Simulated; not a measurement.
# Quasiparticle gap of Te2Mo (2H monolayer), part 2 of 2

Aim: the quasiparticle gap of Te2Mo (2H monolayer), starting from PBEsol.

PBEsol, then G0W0 on it, plane waves, PAW. Known limits of the many-body steps: not at the basis limit; coarse mesh for a sheet; no spin-orbit coupling.

So far. Step 3 (Bands along the symmetry lines): The gap is indirect, with the least direct gap 0.11 eV higher.

### 4. G0W0 on the 9×9×1 mesh

G0W0 replaces the xc potential by the self-energy, built once from these orbitals. Only a window of levels is corrected, while the sums run over the empty bands that the input names.

This step: G0W0 on PBEsol, plane waves, PAW.

File input.yaml:

```yaml
crystal:
  lattice:
    - [3.444357272, 0.0, 0.0]
    - [-1.722178636, 2.9829008973, 0.0]
    - [0.0, 0.0, 30.5]
  atoms:
    - { symbol: Mo, position: [0.3333333333, 0.6666666667, 0.5] }
    - { symbol: Te, position: [0.6666666667, 0.3333333333, 0.5595307511] }
    - { symbol: Te, position: [0.6666666667, 0.3333333333, 0.4404692489] }
  periodic: [true, true, false]
kpoints:
  mp_grid: { grid: [9, 9, 1] }
hamiltonian:
  xc: pbesol
scf:
  occupations: { method: fixed }
  convergence: { dr2_threshold: 1.0e-10 }
gw:
  n_empty_bands: 416
  ecut_chi: 70.0
  qp_bands: [v2, c2]
  qp_kpoints: band_edges
  screening: { model: contour_deformation }
```

On the command line:

```bash
dft run input.yaml --threads 3 --pin off --max-ram 92160MiB --backend cuda --events-out ev --progress --plain --runs-dir out --devices 1 --max-vram 13GiB
```

Numbers of over 12 decimals in the logs are rounded to 6 here.

What it wrote:

```text
GPUs: using 1 of 1 available (devices: 1).
[...]
GPU FFT provider: cuFFT
GPU libraries: cuBLAS 13.8.2, cuFFT 12.4.0, cuSOLVER 12.3.4
Crystal: 3 atoms, lattice volume = 313.362 Å³
Basis set: ecut = 420 eV, 6089 PW (Γ)
Bands: 28, of which v1, the nominal top of the filled ones, is band 23 counted from 1 (22 counted from 0)
Symmetry: 12 space group operations
[...]
k-points: 12 of 81 (time reversal used)
[...]
GPU buffer pool allocated for 124416 grid points (all kernels)
[...]
SCF iter   1: F=—  HF=-18701.257738 eV  |F-HF|=—  |Δ(HF+E_count)|=         —  Δρ=2.88e-3  dr2=1.58e-2  ethr=1.77e-3  ⟨swp⟩=7.5  Hψ=1646  notcnv=0  defer=35
[...]
SCF iter  10: F=-18701.262628 eV  HF=-18701.262628 eV  |F-HF|=7.28e-11  |Δ(HF+E_count)|=  2.04e-10  Δρ=9.68e-8  dr2=5.00e-11  ethr=1.00e-12  ⟨swp⟩=17.2  Hψ=2449  notcnv=0
SCF 1 converged in 10 iterations: F = -18701.262628 eV  dr2 = 5.00e-11
[...]
the band table was solved once the SCF had ended and its energy, with any forces and stress, was formed, with the checks that follow a solve (2117 applications of the Hamiltonian). They found nothing against the state; the energy, forces and stress were not computed again (output.eigenvalues in the input reference)
[...]
NSCF: frozen V_eff on 12 k-points
G₀W₀ screening: q 1/12
[... further progress lines ...]
[...]
SCF converged after 10 iterations
Free energy (F): -18701.262628 eV
[...]
Internal energy: -18701.262628 eV  (E = F + TS)
E sigma→0 (E₀):  -18701.262628 eV
Fermi energy:    -4.885409 eV
[...]
--- Band table (eV; the first three rows and the last of 12) ---
  k-point 0: bands = [... 19 lower, -6.4587, -5.6452, -5.6452, -5.5894, -1.4536 (-1.4536°), -1.4536 (-1.4536°), -1.1586, -1.1586, ... 1 higher]
  k-point 1: bands = [... 19 lower, -6.3016, -5.8788, -5.6051, -5.5806, -2.1561, -2.1473, -1.5567 (-1.5567°), -1.3282, ... 1 higher]
  k-point 2: bands = [... 19 lower, -6.3838, -5.9880, -5.8796, -5.7269, -3.2616, -2.5790, -2.3196, -1.1237, ... 1 higher]
  k-point 11: bands = [... 19 lower, -8.0621, -7.8258, -6.7348, -4.8854, -3.5641, -3.1097, -2.1100, -0.4687, ... 1 higher]
  ° read free of the cell's end (the report's vacuum.weakly_bound_levels)
--- G₀W₀: contour deformation, 7 samples at zero and on the imaginary axis and 2 off it, 81 q-points, 416 empty bands' worth ---
  eigenvalues of the whole cell's RPA ε∞ on this k-mesh (on a slab, of 1 + 4πα/V) = 1.1997, 5.1622, 5.1622; static W/v taken at q = 0 is 0.400922
  gw.qp_kpoints: band_edges: 10 of 12 stored k-points solved, in 1 pass; an edge of the gap read off the rows below is read off those points alone
    valence top: of the k-points left out ik 5 came nearest to being solved in a further pass, in band 23 (counted from 1, as in the quasiparticle table): it holds the edge there only if its correction is more favourable than any solved in that band by at least 0.646 eV; those differ by 0.257 eV
    conduction bottom: of the k-points left out ik 5 came nearest to being solved in a further pass, in band 24 (counted from 1, as in the quasiparticle table): it holds the edge there only if its correction is more favourable than any solved in that band by at least 0.503 eV; those differ by 0.224 eV
    ik  band        ε_KS         Σx   Σc(E_QP)       V_xc       Z   E_QP_lin       E_QP  E_QP is
     1    22     -5.6051   -17.9360     1.0639   -16.8284  0.7220    -5.6488    -5.6488  root
     1    23     -5.5806   -17.9902     0.8721   -17.1700  0.6993    -5.5288    -5.5286  root
     1    24     -2.1561   -12.2808    -3.8601   -16.6611  0.6894    -1.6266    -1.6359  root
     1    25     -2.1473   -12.8814    -3.7379   -17.2351  0.7170    -1.5120    -1.5315  root
     2    22     -5.8796   -19.0606     1.3343   -17.8038  0.6910    -5.8023    -5.8020  root
     2    23     -5.7269   -18.3478     0.9634   -17.4635  0.6954    -5.6479    -5.6477  root
     2    24     -3.2616   -12.6651    -3.6086   -16.8468  0.7128    -2.6744    -2.6884  root
     2    25     -2.5790   -13.4254    -3.7637   -17.8769  0.7208    -1.8700    -1.8913  root
     3    22     -5.9761   -17.8190     1.1181   -16.7388  0.6898    -5.9382    -5.9381  root
     3    23     -5.3591   -18.1764     0.9971   -17.1844  0.7129    -5.3539    -5.3539  root
     3    24     -3.4012   -13.4726    -3.8051   -17.9111  0.7031    -2.7504    -2.7678  root
     3    25     -2.9354   -14.3923    -3.6697   -18.6897  0.6998    -2.2873    -2.3077  root
     4    22     -5.7828   -16.8719     1.0645   -15.7271  0.7072    -5.8633    -5.8631  root
     4    23     -5.0135   -16.9748     0.8968   -15.9687  0.7313    -5.1232    -5.1228  root
     4    24     -3.2086   -15.8701    -3.8768   -20.4912  0.6892    -2.4381    -2.4643  root
     4    25     -3.0844   -14.1643    -4.1968   -19.0340  0.6887    -2.3868    -2.4114  root
     6    22     -5.8775   -16.6758     1.4308   -14.9952  0.7263    -6.1295    -6.1272  root
     6    23     -5.4208   -18.8417     0.9675   -17.9668  0.6998    -5.3285    -5.3282  root
     6    24     -3.5749   -12.9353    -3.4415   -16.9604  0.7145    -2.9785    -2.9913  root
     6    25     -2.8669   -14.0550    -3.9233   -18.6062  0.6955    -2.2165    -2.2390  root
     7    22     -6.4089   -17.3562     1.7128   -15.4326  0.7077    -6.6216    -6.6196  root
     7    23     -5.1739   -17.7776     0.7927   -17.0037  0.7114    -5.1552    -5.1551  root
     7    24     -3.4174   -13.7810    -3.6486   -18.0611  0.7044    -2.7693    -2.7859  root
     7    25     -2.9792   -15.4518    -4.2524   -20.4314  0.6818    -2.2205    -2.2521  root
     8    22     -6.3864   -16.4452     1.4692   -14.7820  0.7044    -6.5831    -6.5803  root
     8    23     -5.0506   -17.1791     0.6763   -16.4895  0.7159    -5.0640    -5.0639  root
     8    24     -3.2393   -15.5062    -3.9770   -20.2101  0.6881    -2.4870    -2.5124  root
     8    25     -2.8368   -14.9764    -4.3064   -19.9737  0.6796    -2.1139    -2.1459  root
     9    22     -6.1566   -17.0301     1.6221   -15.1588  0.7180    -6.4084    -6.4059  root
     9    23     -5.2501   -18.3669     0.7486   -17.7177  0.7004    -5.1510    -5.1507  root
     9    24     -3.5601   -13.2223    -3.4414   -17.2494  0.7116    -2.9615    -2.9744  root
     9    25     -2.9211   -15.5868    -4.3609   -20.6835  0.6787    -2.1517    -2.1853  root
    10    22     -6.5952   -17.8584     1.8540   -15.8158  0.6986    -6.7855    -6.7838  root
    10    23     -5.0674   -17.8929     0.4897   -17.5088  0.7022    -4.9620    -4.9617  root
    10    24     -3.3669   -15.0038    -3.8611   -19.5564  0.6933    -2.6539    -2.6755  root
    10    25     -2.8251   -12.9427    -3.7663   -17.3626  0.7169    -2.1531    -2.1716  root
    11    22     -6.7348   -18.4373     1.9519   -16.3387  0.6901    -6.8827    -6.8815  root
    11    23     -4.8854   -18.0851     0.3003   -17.9321  0.7010    -4.7387    -4.7382  root
    11    24     -3.5641   -15.3242    -3.7818   -19.8187  0.6954    -2.8308    -2.8514  root
    11    25     -3.1097   -12.9047    -3.6755   -17.2361  0.7197    -2.4369    -2.4538  root
```

It took 1.8 min on 1 × NVIDIA H100 80GB HBM3 (shared by 6 runs) with 3 threads of AMD EPYC 7R13 (Zen 3), shared host; peak memory 2.2 GiB.

This step gave:

```yaml
bands_summed: 439
plane_waves_in_the_screening_matrix: 431
q_points_in_the_mesh: 81
g0w0_gap_on_the_mesh: 1.747 eV
k_of_the_valence_top: 0.3333, 0.3333, 0
k_of_the_conduction_bottom: 0.1111, 0.2222, 0
starting_gap_on_the_mesh: 1.310 eV
z_at_the_valence_top: 0.7010
z_at_the_conduction_bottom: 0.7145
least_direct_g0w0_gap_on_the_computed_points: 1.887 eV
```

The gap on the mesh goes from 1.31 eV to 1.75 eV, a correction of +0.44 eV. Between the two edge states, bare exchange in place of the xc potential would open the gap by 4.18 eV, and correlation takes back 3.74 eV. The start differs from the 1.21 eV found before because this mesh misses an edge.

Limits: finite bands, cutoff and mesh; coarse mesh for a sheet; no spin-orbit coupling. v1 is the top filled band, c1 the lowest empty one. Levels before and after the correction, in eV, zero at the valence-band top of each column:

```
           conduction bottom  valence top
Kohn-Sham               1.31         0.00
     G0W0               1.75         0.00
```

```
                        level  occupation  energy (eV)
Kohn-Sham  (0.111 0.222 0) v2           2       -0.992
Kohn-Sham  (0.111 0.222 0) v1           2       -0.535
Kohn-Sham  (0.111 0.222 0) c1           0        1.310
Kohn-Sham  (0.111 0.222 0) c2           0        2.019
Kohn-Sham  (0.333 0.333 0) v2           2       -1.849
Kohn-Sham  (0.333 0.333 0) v1           2        0.000
Kohn-Sham  (0.333 0.333 0) c1           0        1.321
Kohn-Sham  (0.333 0.333 0) c2           0        1.776
     G0W0  (0.111 0.222 0) v2           2       -1.389
     G0W0  (0.111 0.222 0) v1           2       -0.590
     G0W0  (0.111 0.222 0) c1           0        1.747
     G0W0  (0.111 0.222 0) c2           0        2.499
     G0W0  (0.333 0.333 0) v2           2       -2.143
     G0W0  (0.333 0.333 0) v1           2        0.000
     G0W0  (0.333 0.333 0) c1           0        1.887
     G0W0  (0.333 0.333 0) c2           0        2.284
```

How the two edges are built up, in eV (the quasiparticle level is the starting level plus Σx plus Σc less Vxc):

```
 run               edge  start      Σx     Σc     Vxc     Z     QP
G0W0        valence top  -4.89  -18.09   0.30  -17.93  0.70  -4.74
G0W0  conduction bottom  -3.57  -12.94  -3.44  -16.96  0.71  -2.99
```

The mesh misses an edge: the PBEsol gap is 1.31 eV on it and 1.21 eV over path and its own mesh together. Taking the shift of +0.44 eV as rigid gives 1.64 eV for the zone.

### 5. Spin-orbit coupling

The many-body steps leave out spin-orbit coupling, so its effect is taken from a two-component run, with twice the bands.

This step: DFT, PBEsol with spin-orbit coupling, plane waves, PAW.

input.yaml, the sections that differ from step 4:

```yaml
kpoints:
  mp_grid: { grid: [6, 6, 1] }
  band_path:
    path:
      - [0.0, 0.0, 0.0]
      - [0.5, 0.0, 0.0]
      - [0.3333333333, 0.3333333333, 0.0]
      - [0.2, 0.2, 0.0]
    npoints: 1
scf:
  occupations: { method: fermi_dirac, width: 0.02 }
  n_extra_bands: 10
magnetization:
  noncollinear: true
  spin_orbit: true
output:
  eigenvalues: true
  forces: true
  stress: true
# crystal, hamiltonian: as in step 4
# gw: removed
```

What it wrote:

```text
[...]
GPUs: using 1 of 1 available (devices: 1).
[...]
non-collinear run that drives no moment, with spin-orbit: no starting moment large enough to seed its density (crystal.atoms[].spin), no starting occupations that ask for one, no magnetisation constraint and no magnetic field, so the semilocal B_xc is pinned to zero
[...]
GPU FFT provider: cuFFT
GPU libraries: cuBLAS 13.8.2, cuFFT 12.4.0, cuSOLVER 12.3.4
Crystal: 3 atoms, lattice volume = 313.362 Å³
Basis set: ecut = 420 eV, 6089 PW (Γ), exchange–correlation on 48×48×432 points (8 copies of the dense FFT grid, shifted against one another)
Bands: 56, of which v1, the nominal top of the filled ones, is band 46 counted from 1 (45 counted from 0)
Symmetry: 12 space group operations + 12 with time reversal
[...]
k-points: 7 of 36 (time reversal used)
Projection manifold: j_resolved (fully-relativistic pseudo-atomic orbitals)
[...]
GPU buffer pool allocated for 124416 grid points (all kernels)
[...]
SCF iter   1: F=—  HF=-18708.448440 eV  |F-HF|=—  |Δ(HF+E_count)|=         —  Δρ=2.39e-2  dr2=2.41e0  dr2_m=0.00e0 (ungated)  ethr=3.10e-3  |M|=0.00e0 ∫|m|=0.00e0 μB  |m|>n=0.0e0 m-floor=0.0e0 τ_xc=0.0e0  β_m=0.30  ⟨swp⟩=19.0  Hψ=3082  notcnv=0
[...]
spin=Noncollinear: Resta preconditioning applied to the charge; magnetization (m_x, m_y, m_z) channels mix plain (no charge-response kernel on spin).
[...]
concurrent solve slots: 2 of 3 are kept, ahead of what memory takes: no pass of the eigensolver takes more rounds on 2
[...]
SCF converged after 9 iterations
Magnetization: |M| = 0.0000 μB,  M = (+0.0000, +0.0000, +0.0000) μB
Absolute magnetization: 0.0000 μB (∫|m|)
  site 0: m = (+0.0000, +0.0000, +0.0000) μB, |m| = 0.0000 μB  (R = 1.11 Å)
  site 1: m = (+0.0000, +0.0000, +0.0000) μB, |m| = 0.0000 μB  (R = 1.11 Å)
  site 2: m = (+0.0000, +0.0000, +0.0000) μB, |m| = 0.0000 μB  (R = 1.11 Å)
Free energy (F): -18707.703955 eV
[...]
Internal energy: -18707.703955 eV  (E = F + TS)
E sigma→0 (E₀):  -18707.703955 eV
Fermi energy:    -4.207900 eV
[...]
--- Forces (eV/Å), atoms counted from 1 ---
  atom   1  Mo     0.00000000    -0.00000000     0.00000000
  atom   2  Te    -0.00000000     0.00000000     0.10090041
  atom   3  Te    -0.00000000     0.00000000    -0.10090041
  max |Σ_I F_I| component: 4.63e-18 eV/Å
--- 2D stress c σ (N/m, compression-positive) ---
        1.806095       0.000000       0.000000
        0.000000       1.806095       0.000000
        0.000000       0.000000       0.000000
  P = ½ c Tr σ = 1.8061 N/m
--- Band table (eV; the first three rows and the last of 7) ---
  k-point 0: bands = [... 42 lower, -5.5163, -5.5163, -5.4811, -5.4811, -1.8094 (-1.8094°), -1.8094 (-1.8094°), -1.4928 (-1.4928°), -1.4928 (-1.4928°), ... 6 higher]
  k-point 1: bands = [... 42 lower, -5.7040, -5.7040, -5.5282, -5.5282, -2.8303, -2.8303, -2.5223, -2.5223, ... 6 higher]
  k-point 2: bands = [... 42 lower, -5.9571, -5.9571, -5.3199, -5.3199, -3.3837, -3.3837, -2.9296, -2.9296, ... 6 higher]
  k-point 6: bands = [... 42 lower, -6.7380, -6.7106, -4.9717, -4.7561, -3.5734, -3.5352, -3.1232, -3.0524, ... 6 higher]
  ° read free of the cell's end (the report's vacuum.weakly_bound_levels)
```

Wall time 12 s (1 × NVIDIA H100 80GB HBM3 (shared by 6 runs) with 3 threads); peak memory 1.1 GiB.

This step gave:

| Property | Result |
| --- | --- |
| gap | 1.092 eV |
| valence top at | K |
| conduction bottom at | k = (0.200, 0.200, 0.000) |
| least direct gap | 1.183 eV |
| cell height | 30.50 Å |
| thickness between outer atoms | 3.631 Å |
| ionisation potential (top face) | 4.756 eV |
| electron affinity (top face) | 3.664 eV |

The gap stands −0.12 eV against PBEsol.

With spin-orbit coupling the PBEsol gap goes from 1.208 eV to 1.092 eV, a change of −0.117 eV, read at the same corners and edge points and on the mesh. Added to the G0W0 gap, 1.645 eV (1.747 eV on the mesh, less 0.102 eV for edges off it), it gives 1.528 eV.

### 6. Results

* PBEsol gap: 1.21 eV, indirect
* G0W0 gap on the mesh: 1.75 eV, from k = (0.333, 0.333, 0.000) to k = (0.111, 0.222, 0.000)
* G0W0 gap over the zone (rigid shift): 1.64 eV
* with the spin-orbit change: 1.53 eV
* GW settings: 9×9×1 mesh, 416 empty bands, screening to 70 eV
* known limits: not at the basis limit; coarse mesh for a sheet

**Reading.** G0W0 changes the gap by +0.44 eV, from 1.31 eV to 1.75 eV on the mesh: the valence edge shifts by +0.15 eV and the conduction edge by +0.58 eV on the run's own scale; in a sheet such absolute shifts are far from their band limit. Z is 0.70 and 0.71 at the edges, as usual for well-defined quasiparticles. The GW step took 1.8 min, about 15 times the 7.1 s of the PBEsol step. The run is at finite bands, cutoff and mesh; with a second rung (189 bands and 38 eV gave 1.72 eV, 439 bands and 70 eV 1.75 eV), a line in one over the bands estimates the limit at 1.77 eV on this mesh. Against experiment, by G0W0@PBEsol with the spin-orbit change: the direct gap of 1.75 eV lies +0.40 eV from the measured 1.352 ± 0.003 eV (electronic, 4 K, encapsulated, 2019); the direct gap of 1.75 eV lies +0.58 eV from the measured 1.175 eV (exciton, 4 K, encapsulated, 2019); the gap of 1.53 eV lies −0.37 eV from the measured 1.9 eV (electronic, 9 K, on HOPG, 2023); the direct gap of 1.75 eV lies +0.65 eV from the measured 1.1 eV (exciton, 300 K, on SiO2/Si, 2016). An exciton line or allowed optical edge lies below the quasiparticle gap by the binding energy; a forbidden edge can push the onset above it. The computed sheet is free-standing; a substrate or cover screens it further and lowers both gap and binding, while the exciton line moves little. The step to the limit would move the fundamental gap by +0.02 eV. The calculation has static nuclei and no excitons; a measured gap holds zero-point and thermal motion, which mostly lowers it. The mesh in the plane is coarse for a sheet; gap and any exciton binding can still move on denser ones.

[Paths, hosts, dates, memory and timing lines, banners, echoed tables and standing remarks are left out of the program output.]

[Logs are printed without paths, hosts, clocks, repeated set-up lines and the standing remarks that a program may print on its own settings, such as how far it seeks lower states.]

[Runs of the session that timed out or met a known fault of the program may be left out.]

[Cells called generated may have been cut or substituted from an entry of the Crystallography Open Database or the Materials Project.]

[Hosts, paths, dates, database ids (printed as entryN), source tags and the programs' standing remarks are cut or masked in the printed files.]
